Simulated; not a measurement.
## Scatterers in a linear Si chain

Aim: how strongly do single defects scatter electrons in this chain?

Calculated with an electronic-structure code; DFT PBE, plane waves, PAW; relaxation of a chain's period, in the first sound run; inputs show where later runs differ.

**1. Starting point**

The cell holds 1 atom: 1 Si. Its edges and angles: a = 7.500 Å, b = 7.500 Å, c = 2.065 Å, α = 90.0°, β = 90.0°, γ = 90.0°. Vacuum lies along a and b. The structure's axis is c.

**2. Relaxation of atoms and period**

Band widths follow the bond lengths, so the chain is relaxed first. The atoms and the third cell vector are free; the box across stays fixed as vacuum. Moments are seeded so that a magnetic state can form if it lies lower. A Fermi-Dirac smearing is set since the result may be a metal. The pressure printed is a third of the stress's trace over the whole box, vacuum included; only the stress along the axis is relaxed.

Contents of input.yaml:

```yaml
crystal:
  lattice:
    - [7.5, 0.0, 0.0]
    - [0.0, 7.5, 0.0]
    - [0.0, 0.0, 2.0646]
  atoms:
    - { symbol: Si, position: [0.5, 0.5, 0.0], spin: 0.3 }
magnetization:
  spin_polarized: true
kpoints:
  mp_grid: { grid: [1, 1, 39] }
scf:
  occupations: { method: fermi_dirac, width: 0.05 }
hamiltonian:
  xc: pbe
relax:
  cell: { fix: [a, b, alpha, beta, gamma] }
  max_steps: 60
```

Launch:

```bash
$ dft run input.yaml --threads 4 --pin off --max-ram 8192MiB --backend cpu --events-out ev --progress --plain --runs-dir out
```

Numbers of over 12 decimals in the logs are rounded to 6 here.

The program printed:

```text
Engine: dft, x86_64-unknown-linux-gnu
Pseudopotentials: kind: paw
Pseudopotential: Si, paw, valence charge 4, recommended cutoff 420 eV (normal), Si.paw
Functional definition: PBE
  parameter kappa = 0.804
  parameter beta = 0.066725
  exchange = pbe_x(kappa = kappa, mu = beta*pi^2/3)
  correlation = pbe_c(beta = beta)
Crystal: 1 atoms, lattice volume = 116.134 Å³
Basis set: ecut = 420 eV, 2279 PW (Γ), exchange–correlation on 108×108×30 points (8 copies of the dense FFT grid, shifted against one another)
Bands: 7, of which v1, the nominal top of the filled ones, is band 2 counted from 1 (1 counted from 0)
Symmetry: 16 space group operations
Space group: P4/mmm (ITA 123), of the structure as read, at distance tolerance 4.9e-5 Å
Magnetic group: BNS 123.339 (UNI 999), of the structure as read, at distance tolerance 4.9e-5 Å
k-points: 20 of 39
Non-local potential: Si, projectors of the file, l = 0: 2, l = 1: 2, l = 2: 2
PAW form: soft (Blöchl's): semilocal exchange-correlation on the pseudo side does not see the compensation charge
PAW one-centre angular grid: Si, 110 points (default); XC on 64 Gauss nodes
Initial density: superposition of atomic densities (neutral atoms: chi_scale 0, normalization atom)
Starting moments: Σ|m| = 0.3 μB on 1 of 1 site
Initial wavefunctions: pseudopotential atomic-orbital guess
Functional: x = pbe(κ = 0.804, μ = 0.219515), c = pbe(β = 0.066725)
SCF iter   1: F=—  HF=-633.886544 eV  |F-HF|=—  |Δ(HF+E_count)|=         —  Δρ=1.07e-2 (↑8.50e-3 ↓1.07e-2)  dr2=5.34e-1  dr2_m=4.83e-3  M=0.115 μB ∫|m|=0.115 μB  β_m=0.30  ethr=3.10e-3  ⟨swp⟩=6.5  Hψ=3094  notcnv=0
preconditioner: auto → none  [insulator: Δε(μ)=0.275 eV  Ē_g=9.166 eV  σ=0.050 eV  W_gap=0.52  n_scr=8 (ndim 8)  ℏωp=6.0 eV  f_vac=0.507  D(μ)=1.18/eV (n_scr^D=8)  ε∞_Penn≈1.4]
SCF iter   2: F=—  HF=-633.745337 eV  |F-HF|=—  |Δ(HF+E_count)|=   1.41e-1  Δρ=6.87e-3 (↑5.37e-3 ↓6.87e-3)  dr2=1.79e-1  dr2_m=3.71e-3  M=0.081 μB ∫|m|=0.082 μB  β_m=0.30  ethr=3.10e-3  ⟨swp⟩=1.9  Hψ=687  notcnv=0  defer=5
preconditioner: auto → LDOS  [metal: Δε(μ)=0.089 eV  Ē_g=9.060 eV  σ=0.050 eV  W_gap=0.42  n_scr=8 (ndim 8)  ℏωp=6.1 eV  f_vac=0.533  D(μ)=0.95/eV (n_scr^D=8)]
spin=Collinear: LDOS preconditioning applied to the charge; magnetization (m = ρ↑ − ρ↓) channel mixes plain (no charge-response kernel on spin).
SCF iter   3: F=—  HF=-633.689254 eV  |F-HF|=—  |Δ(HF+E_count)|=   5.61e-2  Δρ=2.32e-3 (↑2.32e-3 ↓1.65e-3)  dr2=1.25e-2  dr2_m=2.36e-3  M=0.063 μB ∫|m|=0.064 μB  β_m=0.30  ethr=3.10e-3  ⟨swp⟩=2.4  Hψ=520  notcnv=0  defer=5
SCF iter   4: F=—  HF=-633.689111 eV  |F-HF|=—  |Δ(HF+E_count)|=   1.43e-4  Δρ=1.79e-3 (↑1.27e-3 ↓1.79e-3)  dr2=5.47e-3  dr2_m=1.37e-3  M=0.054 μB ∫|m|=0.054 μB  β_m=0.30  ethr=3.11e-4  ⟨swp⟩=2.4  Hψ=553  notcnv=0  defer=20
SCF iter   5: F=—  HF=-633.688566 eV  |F-HF|=—  |Δ(HF+E_count)|=   5.45e-4  Δρ=9.28e-4 (↑9.28e-4 ↓8.55e-4)  dr2=9.54e-5  dr2_m=8.05e-4  M=0.047 μB ∫|m|=0.047 μB  β_m=0.30  ethr=1.37e-4  ⟨swp⟩=2.8  Hψ=462  notcnv=0  defer=20
SCF iter   6: F=—  HF=-633.689601 eV  |F-HF|=—  |Δ(HF+E_count)|=   1.04e-3  Δρ=6.75e-4 (↑6.75e-4 ↓6.72e-4)  dr2=4.70e-6  dr2_m=4.81e-4  M=0.041 μB ∫|m|=0.042 μB  β_m=0.30  ethr=2.38e-6  ⟨swp⟩=2.2  Hψ=480  notcnv=0  defer=20
SCF iter   7: F=—  HF=-633.690054 eV  |F-HF|=—  |Δ(HF+E_count)|=   4.53e-4  Δρ=5.28e-4 (↑5.27e-4 ↓5.28e-4)  dr2=8.92e-8  dr2_m=2.96e-4  M=0.036 μB ∫|m|=0.037 μB  β_m=0.30  ethr=1.17e-7  ⟨swp⟩=2.1  Hψ=480  notcnv=0  defer=20
Mixer restart at iter 7: flushing history
spin-set hold released at iteration 7 (site moments contracting): the magnetisation degrees of freedom join the quasi-Newton model from the next iteration; the mixer history was flushed
SCF iter   8: F=—  HF=-633.690333 eV  |F-HF|=—  |Δ(HF+E_count)|=   2.79e-4  Δρ=4.21e-4 (↑4.21e-4 ↓4.20e-4)  dr2=7.19e-8  dr2_m=1.88e-4  M=0.032 μB ∫|m|=0.033 μB  β_m=0.56  ethr=2.23e-9  ⟨swp⟩=3.2  Hψ=421  notcnv=0  defer=20
SCF iter   9: F=—  HF=-633.690861 eV  |F-HF|=—  |Δ(HF+E_count)|=   5.29e-4  Δρ=1.33e-4 (↑1.33e-4 ↓1.30e-4)  dr2=1.32e-8  dr2_m=1.83e-5  M=0.016 μB ∫|m|=0.017 μB  β_m=0.82  ethr=1.80e-9  ⟨swp⟩=4.1  Hψ=516  notcnv=0  defer=20
SCF iter  10: F=—  HF=-633.690989 eV  |F-HF|=—  |Δ(HF+E_count)|=   1.28e-4  Δρ=4.01e-5 (↑3.90e-5 ↓4.01e-5)  dr2=2.05e-9  dr2_m=1.66e-6  M=0.004 μB ∫|m|=0.005 μB  β_m=0.91  ethr=3.30e-10  ⟨swp⟩=4.7  Hψ=572  notcnv=0  defer=20
SCF iter  11: F=—  HF=-633.691000 eV  |F-HF|=—  |Δ(HF+E_count)|=   1.07e-5  Δρ=2.74e-6 (↑2.74e-6 ↓2.17e-6)  dr2=1.00e-9  dr2_m=6.13e-9  M=-0.000 μB ∫|m|=0.000 μB  β_m=0.96  ethr=5.12e-11  ⟨swp⟩=6.0  Hψ=804  notcnv=0
SCF iter  12: F=—  HF=-633.691000 eV  |F-HF|=—  |Δ(HF+E_count)|=   2.97e-8  Δρ=2.17e-7 (↑2.17e-7 ↓1.81e-7)  dr2=1.24e-10  dr2_m=3.00e-11  M=0.000 μB ∫|m|=0.000 μB  β_m=0.98  ethr=2.50e-11  ⟨swp⟩=4.0  Hψ=642  notcnv=0
SCF iter  13: F=-633.691000 eV  HF=-633.691000 eV  |F-HF|=5.80e-12  |Δ(HF+E_count)|=  2.00e-10  Δρ=7.73e-8 (↑3.95e-8 ↓7.73e-8)  dr2=6.82e-12  dr2_m=1.70e-12  M=0.000 μB ∫|m|=0.000 μB  ethr=3.10e-12  ⟨swp⟩=2.8  Hψ=539  notcnv=0
WARN: the starting moments were not kept: the SCF closed with an absolute magnetisation of 5.4e-6 μB, where they sum to 0.3 μB in size (1 site). That is at most 0.1 of that sum. Measured as dr2_m measures the in/out step, that magnetisation stands 6.7e-12 eV from none, at or under the dr2_threshold of 1.0e-7 eV: it is no larger than a step whose dr2_m would equal this threshold. The system may hold no moment; this SC [...]
SCF 1 converged in 13 iterations: F = -633.691000 eV  dr2 = 6.82e-12
  greatest PAW one-centre occupation: 0.643 electrons in one spin orbital (limit 2), on the Si atom at site 0 (counted from 0), in its partial waves of l = 0
relax step   1: F+E_penalty+E_count = -633.69099989 eV  Δ(F+E_penalty+E_count) = +0.000e0 eV  max|allowed force component| = 0.000e0 eV/Å  Δτ_max = 0.0000 Å  P = +1.099 GPa  Ω = 116.134 Å³  fix = [a, b, alpha, beta, gamma]  reactions: a +0.158, b +0.158 GPa  (13 SCF iters, dr2 threshold 1.00e-7 eV, accepted)
Crystal: 1 atoms, lattice volume = 118.536 Å³
Basis set: ecut = 420 eV, 2335 PW (Γ), exchange–correlation on 108×108×30 points (8 copies of the dense FFT grid, shifted against one another)
Initial density: handed on by an earlier stage of this run
Starting moments: Σ|m| = 0.3 μB on 1 of 1 site; this step starts from the density that it was given
Initial wavefunctions: those handed on with the density
iter 1 solved again at ethr=1.31e-4 eV; its pass at ethr=3.10e-3 eV (dr2=5.25e-3 eV) is discarded
[...]
iter 7 did not close the SCF: its close was put off for a magnetic moment that had not settled (scf_convergence_deferred on its scf_iter line)
SCF iter   7: F=-633.775329 eV  HF=-633.775329 eV  |F-HF|=2.92e-10  |Δ(HF+E_count)|=   8.21e-9  Δρ=3.97e-7 (↑3.97e-7 ↓3.46e-7)  dr2=6.32e-11  dr2_m=1.41e-10  M=-0.000 μB ∫|m|=0.000 μB  β_m=0.98  ethr=1.09e-11  ⟨swp⟩=1.1  Hψ=827  notcnv=0
SCF iter   8: F=-633.775329 eV  HF=-633.775329 eV  |F-HF|=2.50e-12  |Δ(HF+E_count)|=  6.02e-10  Δρ=4.83e-8 (↑4.83e-8 ↓3.04e-8)  dr2=1.14e-11  dr2_m=6.69e-13  M=-0.000 μB ∫|m|=0.000 μB  ethr=1.58e-12  ⟨swp⟩=1.0  Hψ=818  notcnv=0
the starting moments were not kept: the SCF closed with an absolute magnetisation of 2.0e-6 μB, where they sum to 0.3 μB in size (1 site). That is at most 0.1 of that sum. Measured as dr2_m measures the in/out step, that magnetisation stands 7.8e-13 eV from none, at or under the dr2_threshold of 1.0e-7 eV: it is no larger than a step whose dr2_m would equal this threshold.
SCF 3 converged in 8 iterations: F = -633.775329 eV  dr2 = 1.14e-11
  greatest PAW one-centre occupation: 0.684 electrons in one spin orbital (limit 2), on the Si atom at site 0 (counted from 0), in its partial waves of l = 0
relax step   3: F+E_penalty+E_count = -633.77532900 eV  Δ(F+E_penalty+E_count) = -4.568e-2 eV  max|allowed force component| = 0.000e0 eV/Å  Δτ_max = 0.0000 Å  P = +0.150 GPa  Ω = 124.198 Å³  energy of the carried Pulay correction = -1.596e-4 eV  fix = [a, b, alpha, beta, gamma]  reactions: a +0.154, b +0.154 GPa  (8 SCF iters, dr2 threshold 1.00e-7 eV, accepted)
[...]
relax step   4: F+E_penalty+E_count = -633.77558723 eV  Δ(F+E_penalty+E_count) = -2.582e-4 eV  max|allowed force component| = 0.000e0 eV/Å  Δτ_max = 0.0000 Å  P = +0.130 GPa  Ω = 124.579 Å³  energy of the carried Pulay correction = -1.667e-4 eV  fix = [a, b, alpha, beta, gamma]  reactions: a +0.153, b +0.153 GPa  (7 SCF iters, dr2 threshold 5.10e-8 eV, accepted)
[...]
relax step   5: F+E_penalty+E_count = -633.77573762 eV  Δ(F+E_penalty+E_count) = -1.504e-4 eV  max|allowed force component| = 0.000e0 eV/Å  Δτ_max = 0.0000 Å  P = +0.104 GPa  Ω = 125.120 Å³  energy of the carried Pulay correction = -1.769e-4 eV  fix = [a, b, alpha, beta, gamma]  reactions: a +0.153, b +0.153 GPa  (7 SCF iters, dr2 threshold 1.76e-8 eV, accepted)
Initial wavefunctions: pseudopotential atomic-orbital guess (no wavefunctions were taken with the density)
iter 1 solved again at ethr=2.04e-6 eV; its pass at ethr=3.10e-3 eV (dr2=8.18e-5 eV) is discarded
SCF iter   1: F=—  HF=-633.776313 eV  |F-HF|=—  |Δ(HF+E_count)|=         —  Δρ=2.56e-5 (↑2.56e-5 ↓2.56e-5)  dr2=3.01e-7  dr2_m=1.62e-12  M=-0.000 μB ∫|m|=0.000 μB  β_m=0.30  ethr=2.04e-6  ⟨swp⟩=2.8  Hψ=3802  notcnv=0
eigensolver tolerance schedule: the retry pair's looser diagonalisation over-reported the residual by 270.47 of it (diagonalisation noise at 0.22 of the residual, at the tolerance the schedule requests for it); recorded, not acted on — ethr = c·dr2/N_el stays at c = 1.0e-1
preconditioner: auto → none  [insulator: Δε(μ)=0.309 eV  Ē_g=9.466 eV  σ=0.050 eV  W_gap=0.82  n_scr=8 (ndim 8)  ℏωp=6.6 eV  f_vac=0.560  D(μ)=0.92/eV (n_scr^D=4)  ε∞_Penn≈1.5]
SCF iter   2: F=—  HF=-633.776314 eV  |F-HF|=—  |Δ(HF+E_count)|=   4.19e-7  Δρ=1.81e-5 (↑1.81e-5 ↓1.81e-5)  dr2=1.47e-7  dr2_m=1.09e-12  M=-0.000 μB ∫|m|=0.000 μB  β_m=0.64  ethr=7.53e-9  ⟨swp⟩=2.2  Hψ=356  notcnv=0
SCF iter   3: F=—  HF=-633.776316 eV  |F-HF|=—  |Δ(HF+E_count)|=   2.14e-6  Δρ=7.77e-7 (↑7.77e-7 ↓7.74e-7)  dr2=1.92e-9  dr2_m=1.99e-13  M=-0.000 μB ∫|m|=0.000 μB  β_m=0.63  ethr=3.67e-9  ⟨swp⟩=2.0  Hψ=362  notcnv=0
SCF iter   4: F=—  HF=-633.776316 eV  |F-HF|=—  |Δ(HF+E_count)|=  4.54e-10  Δρ=3.14e-7 (↑3.14e-7 ↓3.10e-7)  dr2=2.66e-10  dr2_m=1.09e-13  M=-0.000 μB ∫|m|=0.000 μB  β_m=0.79  ethr=4.81e-11  ⟨swp⟩=1.2  Hψ=289  notcnv=0
SCF iter   5: F=—  HF=-633.776317 eV  |F-HF|=—  |Δ(HF+E_count)|=   1.09e-6  Δρ=6.69e-8 (↑6.69e-8 ↓6.52e-8)  dr2=1.57e-11  dr2_m=3.32e-14  M=-0.000 μB ∫|m|=0.000 μB  β_m=0.90  ethr=6.65e-12  ⟨swp⟩=3.0  Hψ=424  notcnv=0
SCF iter   6: F=-633.776317 eV  HF=-633.776317 eV  |F-HF|=1.14e-13  |Δ(HF+E_count)|=  6.82e-12  Δρ=5.11e-9 (↑5.11e-9 ↓4.57e-9)  dr2=1.78e-13  dr2_m=7.62e-15  M=-0.000 μB ∫|m|=0.000 μB  ethr=1.00e-12  ⟨swp⟩=5.2  Hψ=752  notcnv=0
the starting moments were not kept: the SCF closed with an absolute magnetisation of 2.3e-7 μB, where they sum to 0.3 μB in size (1 site). That is at most 0.1 of that sum. Measured as dr2_m measures the in/out step, that magnetisation stands 8.0e-15 eV from none, at or under the dr2_threshold of 1.0e-11 eV: it is no larger than a step whose dr2_m would equal this threshold.
SCF 6 converged in 6 iterations: F = -633.776317 eV  dr2 = 1.78e-13
relax step   6: F+E_penalty+E_count = -633.77631683 eV  Δ(F+E_penalty+E_count) = -5.792e-4 eV  max|allowed force component| = 0.000e0 eV/Å  Δτ_max = 0.0000 Å  P = +0.111 GPa  Ω = 125.120 Å³  fix = [a, b, alpha, beta, gamma]  reactions: a +0.155, b +0.155 GPa  stress off target by 2.31e-2 GPa on what of the cell is left free  SCF on the basis re-selected at this cell (its energy is not comparable with the rows above)  (6 SCF iters)
basis re-selected at this cell: Δ(F+E_penalty+E_count) = -5.792e-4 eV, ΔP = +0.007 GPa vs the last step (what re-selecting the basis moved, of the pressure what is left beyond the Pulay correction that the steps carried, after the strain that the cell walked since its last selection, with what the two solves' SCF thresholds leave and, on support functions, any second-order correction that the steps lacked; it is no measure of the basis error at this ecutwfc). This SCF's stress stands 2.31e-2 GPa from its target on what of the cell is left free (relax.cell.stress_tol is 5.00e-2 GPa) and its largest allowed force component is 0.00e0 eV/Å (relax.f_tol is 1.00e-2 eV/Å): [rest of the remark cut]
SCF converged after 6 iterations
Magnetization: -0.0000 μB (2.0000 up, 2.0000 down)
Absolute magnetization: 0.0000 μB (∫|ρ↑−ρ↓|, with the PAW one-centre terms)
Spin contamination: 0.0000 ħ² per cell (⟨S²⟩ above its minimum at these occupations)
Per-site moments (μB) at R_I (Å): [(-8.279020251502473e-8, 0.917548)]
Free energy (F): -633.776317 eV
Harris-Foulkes:  -633.776317 eV  (|F-HF|=1.14e-13)
Internal energy: -633.768600 eV  (E = F + TS)
E sigma→0 (E₀):  -633.772459 eV
Entropy (-TS):   -0.007717 eV (-7.717 meV/atom)
Fermi energy:    -3.326362 eV
--- Per-component energies (eV) ---
  E_band       = -28.935989
  E_kinetic    = 36.992316
  E_local      = -173.382683  (includes V_loc(G=0)·N_el)
  E_nonlocal   = 26.483752
  E_hartree    = 63.330067
  E_xc         = -53.035430
  E_vxc        = -43.686288  (∫ρ·V_xc dr)
  E_paw        = -512.298620  (= ΣΔE_a)
  E_vpaw       = -2.003223  (= ΣTr[D̂ρ^β])
  E_aug_tail   = 0.000007  (compensation charges beyond the density's cutoff)
  E_ewald      = -21.858010
  E_smearing   = -0.007717  (= −TS)
  E_closure    = -0.000000  (closes the sum)
  Σ components = -633.776317   (vs F -633.776317, Δ=0.00e0)
--- Forces (eV/Å), atoms counted from 1 ---
  atom   1  Si     0.00000000    -0.00000000     0.00000000
  max |Σ_I F_I| component: 1.97e-31 eV/Å
--- Stress (GPa, compression-positive) ---
        0.154961       0.000000       0.000000
        0.000000       0.154961       0.000000
        0.000000       0.000000       0.023113
  P = ⅓ Tr σ = 0.1110 GPa (1.110 kbar)
--- Relaxed structure (5 steps of the walk, 5 accepted, 1 SCFs on fresh bases) ---
  F+E_penalty+E_count = -633.77631683 eV   max|allowed force component| = 0.000e0 eV/Å   (the final SCF, on the basis selected at the relaxed cell)
  cell:  # Å, volume = 125.1201 Å³
    - [7.5, 0.0, 0.0]
    - [0.0, 7.5, 0.0]
    - [0.0, 0.0, 2.224358]
  atoms:
    - { symbol: Si, position: [0.5, 0.5, 0.0] }
```

The job ended after 3.5 s (4 threads of Intel Xeon Platinum 8375C at 2.90GHz (Ice Lake), shared host; peak memory 0.41 GiB; 12 s of CPU time).

The steps of the relaxation:

```tsv
step	energy less that of the first step (eV)	largest force component (eV/Å)	pressure (GPa)	volume (Å³)
1	0.0000	0.0000	1.10	116.13
2	-0.0386	0.0000	0.86	118.54
3	-0.0843	0.0000	0.15	124.20
4	-0.0846	0.0000	0.13	124.58
5	-0.0847	0.0000	0.10	125.12
6*	-0.0853	0.0000	0.11	125.12
```

Relaxation steps marked * repeat the geometry before them on a plane-wave basis chosen anew for their cell, so energy and pressure can jump there.

```tsv
cell as run	before	after	change
c (Å)	2.065	2.224	+7.7 %
```

Final coordinates:

```
Si
1.0
     7.50000    0.00000    0.00000
     0.00000    7.50000    0.00000
     0.00000    0.00000    2.22436
Si
1
Direct
  0.50000 0.50000 0.00000
```

This step gave:

```
energy at zero smearing    : -633.7725 eV
cell length along the wire : 2.224 Å
```

The cell's length comes to 2.224 Å with no moment.

**3. Bands of the perfect wire**

This step: DFT PBE, plane waves, PAW; channels and complex bands of a perfect chain.

At the relaxed period the Bloch states of the perfect chain are found at each energy: those that move forward count the open channels, and those that decay describe how a disturbance dies away inside the wire itself. An energy step of 0.035 eV is under the 0.039 eV that the program asks for its thermal average at 300 K.

Contents of input.yaml:

```yaml
crystal:
  lattice:
    - [7.5, 0.0, 0.0]
    - [0.0, 7.5, 0.0]
    - [0.0, 0.0, 2.22435777]
  atoms:
    - { symbol: Si, position: [0.5, 0.5, 0.0] }
kpoints:
  mp_grid: { grid: [1, 1, 36] }
scf:
  occupations: { method: fermi_dirac, width: 0.05 }
hamiltonian:
  xc: pbe
output:
  transmission:
    e_range: [-2, 2]
    de: 0.035
    kmesh: [1, 1]
    reduced_basis: true
    leads: [[0, 0]]
```

The program printed:

```text
[...]
Crystal: 1 atoms, lattice volume = 125.120 Å³
Basis set: ecut = 420 eV, 2463 PW (Γ)
Bands: 6, of which v1, the nominal top of the filled ones, is band 2 counted from 1 (1 counted from 0)
Symmetry: 16 space group operations
[...]
k-points: 19 of 36
[...]
SCF iter   1: F=—  HF=-633.779103 eV  |F-HF|=—  |Δ(HF+E_count)|=         —  Δρ=4.06e-3  dr2=1.91e-2  ethr=1.77e-3  ⟨swp⟩=6.6  Hψ=1281  notcnv=0
[...]
SCF iter   6: F=-633.779094 eV  HF=-633.779094 eV  |F-HF|=8.64e-10  |Δ(HF+E_count)|=   4.91e-8  Δρ=5.67e-7  dr2=4.67e-10  ethr=9.36e-10  ⟨swp⟩=2.3  Hψ=604  notcnv=0
SCF 1 converged in 6 iterations: F = -633.779094 eV  dr2 = 4.67e-10
[...]
transmission: 3 of 18 steps passed
transmission: 6 of 18 steps passed
[...]
transmission: 18 of 18 steps passed
SCF converged after 6 iterations
Free energy (F): -633.779094 eV
[...]
Internal energy: -633.772347 eV  (E = F + TS)
E sigma→0 (E₀):  -633.775721 eV
Entropy (-TS):   -0.006746 eV (-6.746 meV/atom)
Fermi energy:    -3.266974 eV
[...]
--- Band table (eV; the first three rows and the last of 19) ---
[...]
--- Transmission ---
  basis      : 497 plane waves across, 3 finite elements along
  points     : 1, standing for a mesh of 1 x 1
  filling    : by the input's occupations and mesh, since the crystals that have channels conduct as metals do. If one of these is a semiconductor, that mesh has misplaced its level
  energies   : 115 from -2.000000 to 1.990000 eV about the Fermi level, 0.035000 eV apart; the leads are filled to 0.000000 eV, and channels, transmission and decay are at -0.005000 eV
  crystal 0  : Si1, at the sites [0, 0], period 2.2244 Å: whole cells are its period
    offset         : up to 0.0000 Å between an atom of the period and one for which it stands
    filled         : 27.7 meV over the level at which it is neutral
    channels       : 3.000000e0 a spin
    conductance    : 4.1323e14 S/m² at 300 K; may be off by some 0.0 % by where its bands' edges are placed, 0.0 % from the distance to neutral
```

The job ended after 3.9 s (4 threads; peak memory 0.45 GiB; 12 s of CPU time).

Numbers from this step:

| Item | Value |
| --- | --- |
| energy at zero smearing | -633.7757 eV |
| channels at the energy nearest the Fermi level, one spin | 3 |
| conductance of the lead as this run defines it | 3.000 G₀ |
| band gap | 0 eV |

The open channels of the lead, one spin by energy, zero at the Fermi level:

```tsv
energy (eV)	open channels of the lead, one spin
-1.405	0
-1.195	2
-0.985	3
-0.810	3
-0.600	3
-0.390	3
-0.215	3
-0.005	3
0.205	3
0.415	3
0.590	3
0.800	3
1.010	3
1.185	3
1.395	3
1.605	3
1.815	3
```

The slowest values at each energy, most degenerate partners merged, listed up to 1.5 1/Å. Table of Im kz of the slowest decaying states by energy, zero at the Fermi level:

```tsv
energy (eV)	decay 1 (Å⁻¹)	decay 2 (Å⁻¹)	decay 3 (Å⁻¹)	decay 4 (Å⁻¹)
-2.000	0.115	0.443	1.21	1.36
-1.790	0.106	0.369	1.19	1.34
-1.615	0.0946	0.293	1.17	1.32
-1.405	0.0733	0.159	1.15	1.30
-1.195	0.0309	1.12	1.28	1.38
-0.985	1.10	1.26	1.36	1.45
-0.810	1.08	1.24	1.34	1.44
-0.600	1.05	1.21	1.32	1.42
-0.390	1.03	1.19	1.30	1.40
-0.215	1.00	1.17	1.28	1.38
-0.005	0.974	1.15	1.26	1.36
0.205	0.946	1.12	1.24	1.34
0.415	0.916	1.10	1.22	1.32
0.590	0.890	1.08	1.20	1.30
0.800	0.858	1.05	1.17	1.28
1.010	0.825	1.02	1.15	1.25
1.185	0.797	1.00	1.13	1.24
1.395	0.761	0.974	1.11	1.21
1.605	0.723	0.945	1.08	1.19
1.815	0.683	0.915	1.05	1.17
```

By hand: the program gives 4.1323 × 10^14 S/m² over the cell's cross-section of 56.25 Å² = 5.625 × 10^-19 m², so one cell conducts 2.324 × 10^-4 S. Divided by G0 = 2e²/h = 7.748 × 10^-5 S this is 3.00 G0, a resistance of 4.30 kΩ.

At the computed energy nearest the Fermi level there are 3 channels a spin, and the thermal average gives 3.00 G₀.

[end of part 1 of 3]

[Logs are printed without paths, hosts, clocks, repeated set-up lines and the standing remarks that a program may print on its own settings, such as how far it seeks lower states.]

[Hosts, paths, dates, database ids (printed as entryN), source tags and the programs' standing remarks are cut or masked in the printed files.]
